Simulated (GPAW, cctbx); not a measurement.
## Bonding in ZrCd2Pb2 as X-rays see it

Aim: compute the bonding part of the density of ZrCd2Pb2, find which reflections carry it, and see how it biases an ordinary refinement.

The cell comes from substitution in a known structure type and wasn't matched to any measured phase. All numbers below are calculated.

## Step 1: Relax the structure

The density hangs on the geometry, so cell and atoms are relaxed first, with the symmetry held. The cutoff is set higher than for the density because stress converges slowly with plane waves.

Settings: GPAW 26.7.0, PBE, 570 eV, 5×3×3 k-points (along the axes of the calculation cell), Fermi–Dirac width 0.1 eV, BFGS to 0.03 eV/Å.

```text
cell
1.0
     0.000000000    0.000000000    4.200000000
     7.517000000    0.000000000    0.000000000
     0.000000000    7.517000000    0.000000000
Pb Cd Zr
4 4 2
Direct
0.500000000 0.872200000 0.627800000
0.500000000 0.627800000 0.127800000
0.500000000 0.127800000 0.372200000
0.500000000 0.372200000 0.872200000
0.000000000 0.677000000 0.823000000
0.000000000 0.823000000 0.323000000
0.000000000 0.323000000 0.177000000
0.000000000 0.177000000 0.677000000
0.500000000 0.500000000 0.500000000
0.500000000 0.000000000 0.000000000
```

```console
$ OMP_NUM_THREADS=1 mpirun -n 4 gpaw python run.py > gpaw.log
```

```text
BFGS:    0      -30.539842        2.004865
BFGS:    1      -30.809055        1.460494
BFGS:    2      -31.268641        1.095126
BFGS:    3      -31.397485        0.903755
...
BFGS:   23      -31.968775        0.139437
BFGS:   24      -31.981448        0.078495
BFGS:   25      -31.984966        0.028953
cell  3.8647 8.1887 8.1887  90.00 90.00 90.00
volume 259.147 A^3, largest force 0.005 eV/A, largest stress 0.18 GPa
```

After 25 steps the volume has changed by +9.2 % and the energy by -1.445 eV; the largest stress left is 0.18 GPa. It took 22 min on 4 cores of Arm Neoverse V1 (shared host), peak memory 1.7 GiB.

Relaxed structure: P4/mbm (no. 127), a = 8.1887 Å, b = 8.1887 Å, c = 3.8647 Å, α = 90.00°, β = 90.00°, γ = 90.00°.

| atom | mult. | x | y | z |
| --- | --- | --- | --- | --- |
| Pb1 | 4 | 0.8406 | 0.6594 | 1/2 |
| Cd1 | 4 | 0.6423 | 0.8577 | 0 |
| Zr1 | 2 | 1/2 | 1/2 | 1/2 |

## Step 2: Density and charge transfer

X-rays see the whole electron density, so the PAW density is rebuilt with its core regions. Subtracting spherical free atoms from the same code cancels the cores and leaves the deformation density Δρ, the part due to bonding.

Settings: PBE, 450 eV, 6×3×3 k-points (along the axes of the calculation cell), Fermi–Dirac width 0.1 eV; primitive cell of 10 atoms.

```console
$ OMP_NUM_THREADS=1 mpirun -n 4 gpaw python run.py > gpaw.log
```

```text
|iter:   1|       0s |  -32.895789 | +0.09 |       |
|iter:   2|       2s |  -32.487835 | -1.46 | -1.39 |
|iter:   3|       5s |  -31.679964 | -1.58 | -1.46 |
...
|iter:  11|      29s |  -31.519536c| -6.44 | -4.97c|
|iter:  12|      32s |  -31.519536c| -6.96 | -5.46c|
|iter:  13|      35s |  -31.519537c| -7.56c| -5.36c|
```

```text
grid (40, 84, 84)  electrons 600.000  moved by bonding 1.874 e
deformation density beyond 0.5 A of the nuclei: max 0.104, min -0.090 e/A^3
atom        x       y       z   Voronoi charge  moment
Pb1    0.5000  0.8406  0.6594     -0.118       0.00
Pb2    0.5000  0.6594  0.1594     -0.118       0.00
Pb3    0.5000  0.1594  0.3406     -0.118       0.00
Pb4    0.5000  0.3406  0.8406     -0.118       0.00
Cd5    0.0000  0.6423  0.8577      0.118       0.00
Cd6    0.0000  0.8577  0.3577      0.118       0.00
Cd7    0.0000  0.3577  0.1423      0.118       0.00
Cd8    0.0000  0.1423  0.6423      0.118       0.00
Zr9    0.5000  0.5000  0.5000      0.001       0.00
Zr10   0.5000  0.0000  0.0000      0.001       0.00
mean inner potential of superposed free atoms 20.610 V
total magnetic moment 0.000 muB
```

Deformation density in a plane through the shortest contact of the Pb atom at the origin, in 0.01 e/Å³ (clipped at ±99); x from -1.6 to 4.6 Å, y from 2.4 down to -2.4 Å:

```text
 -3   0   0  -3  -5  -1  -3  -5  -1   0   0   0   0   1   0  -5
 -2  -1   0   0  -2  -4  -3  -2  -1   0   0   0   1   1   0  -5
 -1  -1   0   0   1   1   0   0   0   0   0   0   1   2   1  -3
  0  -1  -1  -1   0   1   0   0   0  -1  -2  -1   0   1   1   0
  1  -1  -3  -3  -2  -3  -1   0   0  -2  -5  -5  -6  -2   1   1
  1   0  -3  -2   .  -2  -3   1   0  -4  -1   .   0  -6   0   1
  1   0  -1   .   .  -1  -3   1   1  -5   0   .   .  -5  -1   1
  1   0  -2  -2   .  -1  -3   0   1  -4  -2   .   0  -6  -1   0
  1   0  -1  -2  -2  -4  -2   0   0  -1  -4  -5  -5  -3  -1   0
  0   0   0   0   0  -1  -1  -1   0   0   1   0  -1  -1   0   0
  0   1   1   1   1   1   0  -1  -1   0   1   1   1   0   0  -1
  0   1   2   2   2   1   0  -1  -2  -3  -2  -1   0   0   0  -2
  0   2   2   2   1   1   1   0  -3  -1  -1  -2  -2   1   0  -3
```

Atoms in or within 0.15 Å of the plane: Pb (0.0, 0.0), Cd (3.0, 0.0) Å. Dots mark points within about 0.45 Å of a nucleus; large values next to them are atomic features.

Pb gains most (-0.12 e) and Cd loses most (+0.12 e); Pb is the most electronegative element, but the order of the others doesn't follow electronegativity. Along the shortest contact from the Pb atom at the map's origin, Pb–Cd at 3.00 Å, Δρ is +0.02 e/Å³ at the midpoint: little piles up between the atoms, as is usual in a metallic crystal, which this run finds. At the midpoints of other shortest contacts it is +0.05 (Pb–Zr, 3.08 Å) and +0.01 (Cd–Cd, 3.30 Å) e/Å³. Point values carry grid noise of about 0.01 e/Å³. The run needed 13 iterations, 48 s.

## Step 3: Structure factors

The Fourier components of Δρ, added to those of the free atoms, give the static X-ray structure factors; the Mott–Bethe relation turns them into the Fourier components V of the potential that fast electrons feel.

```text
static structure factors of the conventional cell: F in electrons, V (Mott-Bethe) in volts
   h  k  l      d  |F| table  |F| free   |F| DFT   change   |V| free  |V| DFT  change %
   1  1  0  5.7903    88.461    88.372    88.089   -0.284     1.278    1.446     13.2
   2  0  0  4.0944    94.541    94.373    94.326   -0.047     1.355    1.369      1.0
   0  0  1  3.8647   198.295   198.013   198.680    0.667     4.752    4.575     -3.7
   2  1  0  3.6621    98.548    98.311    98.608    0.298     1.510    1.439     -4.7
   1  1  1  3.2145    47.059    47.146    46.973   -0.173     2.338    2.370      1.4
   2  2  0  2.8951   123.243   123.211   122.768   -0.443     3.460    3.526      1.9
   2  0  1  2.8104    19.961    19.931    20.148    0.217     0.565    0.596      5.4
   2  1  1  2.6582   336.435   336.224   335.892   -0.332     7.602    7.643      0.5
   3  1  0  2.5895   301.429   301.233   300.551   -0.682     7.316    7.397      1.1
   2  2  1  2.3171   102.127   102.055   101.740   -0.315     2.519    2.549      1.2
   3  2  0  2.2711    31.534    31.451    31.476    0.025     0.988    0.985     -0.2
   3  1  1  2.1512   119.654   119.672   119.575   -0.097     2.266    2.274      0.4
   4  0  0  2.0472   244.174   243.981   243.638   -0.343     4.664    4.689      0.5
   4  1  0  1.9861   120.303   120.342   120.024   -0.318     1.857    1.879      1.2
```

The largest X-ray change is -0.68 e on 310, 0.2 % of |F|. For electrons V goes as (Z − F)/g², so a change of F counts against Z − F, which is small at low angle and wherever the atoms' terms cancel: |V| of 110 moves by +13.2 % (1.28 to 1.45 V) against -0.3 % in |F|. The last three rows still change by up to 0.34 e; the table stops while the angles are still low. The tabulated Hartree–Fock atoms differ from the free DFT atoms by up to 0.28 e, so the choice of reference atom matters too.

## Step 4: The functional ladder

The same geometry is run with other functionals, to see whether the bonding signal is larger than the spread between approximations. Free atoms are LDA for LDA and PBE otherwise; meta-GGAs and hybrids keep PBE cores. Any other changed setting is in the row's label.

```csv
run,ΔF 310 (e),ΔF 001 (e),ΔF 220 (e),q(Pb) (e),moved (e),time
PBE,-0.682,+0.667,-0.443,-0.118,1.874,48 s
LDA,-0.669,+0.648,-0.433,-0.117,1.785,47 s
SCAN,-0.657,+0.737,-0.453,-0.199,2.115,2 min
```

At the base's settings ΔF(310) spans -0.682 to -0.657 e, a spread of 4 % of the PBE value; over the three listed reflections the spread is at most 13 %, so sign and size hold across the functionals. Times are from shared hosts.

## Step 5: Refining ordinary atoms against data with bonding

Routine crystallography fits spherical atoms. To see the bias, intensities are simulated from tabulated atoms plus the DFT change ΔF, so that bonding alone can misfit (16410 reflections of the full sphere, merged to the counts below, to 0.4 Å, 1 % proportional noise plus counting noise, assumed isotropic U as listed, Δρ smeared by the mean U) and refined with cctbx over different ranges.

| range | data | R1 | GooF | U Pb1 (true 0.0067) | U Cd1 (true 0.0083) | U Zr1 (true 0.0089) | largest shift (Å) | Δρ max, min (e/Å³) |
| --- | --- | --- | --- | --- | --- | --- | --- | --- |
| all data | 1209 | 0.0051 | 0.95 | 0.0067 | 0.0083 | 0.0089 | 0.0000 | 1.10, -0.83 |
| low resolution, d > 0.84 | 149 | 0.0030 | 0.95 | 0.0067 | 0.0083 | 0.0088 | 0.0001 | 0.19, -0.21 |
| high order, d < 0.75 | 1006 | 0.0061 | 0.95 | 0.0067 | 0.0083 | 0.0089 | 0.0000 | 0.96, -0.75 |
| occupancies free, d > 0.7 | 246 | 0.0032 | 0.93 | 0.0067 | 0.0083 | 0.0089 | 0.0001 | 0.34, -0.29 |

With all data GooF is 0.95, so at this noise the bonding hardly shows; the top residual peak lies 1.85 Å from Pb and 1.85 Å from Pb. No U is off by more than 3 s.u. at low resolution. With Pb1 held at 1 and the scale free, the other occupancies refine to Cd1 0.999(0.001) and Zr1 1.000(0.001), within three s.u. of full.

## Step 6: Answer

Bonding moves 1.87 e in the primitive cell of ZrCd2Pb2 and changes the structure factors of the conventional cell in the table above by at most 0.68 e (310, 0.2 %), and among reflections above 2 % of the strongest by up to 1.1 % (201). The shortest bond, Pb–Cd, has Δρ = +0.02 e/Å³ at its midpoint, with no localised bond charge. At the base's settings ΔF(310) spans -0.682 to -0.657 e, a spread of 4 % of the PBE value; over the three listed reflections the spread is at most 13 %, so sign and size hold across the functionals. With all data GooF is 0.95, so at this noise the bonding hardly shows. Limits: static density, frozen cores, no spin–orbit coupling.

[Outputs are excerpts: Python notices, other lines and further rows are left out; steps that failed or that the build refused (PBEsol, TPSS) are not shown.]

[Logs are printed without paths, hosts, clocks, repeated set-up lines and the standing remarks that a program may print on its own settings, such as how far it seeks lower states.]
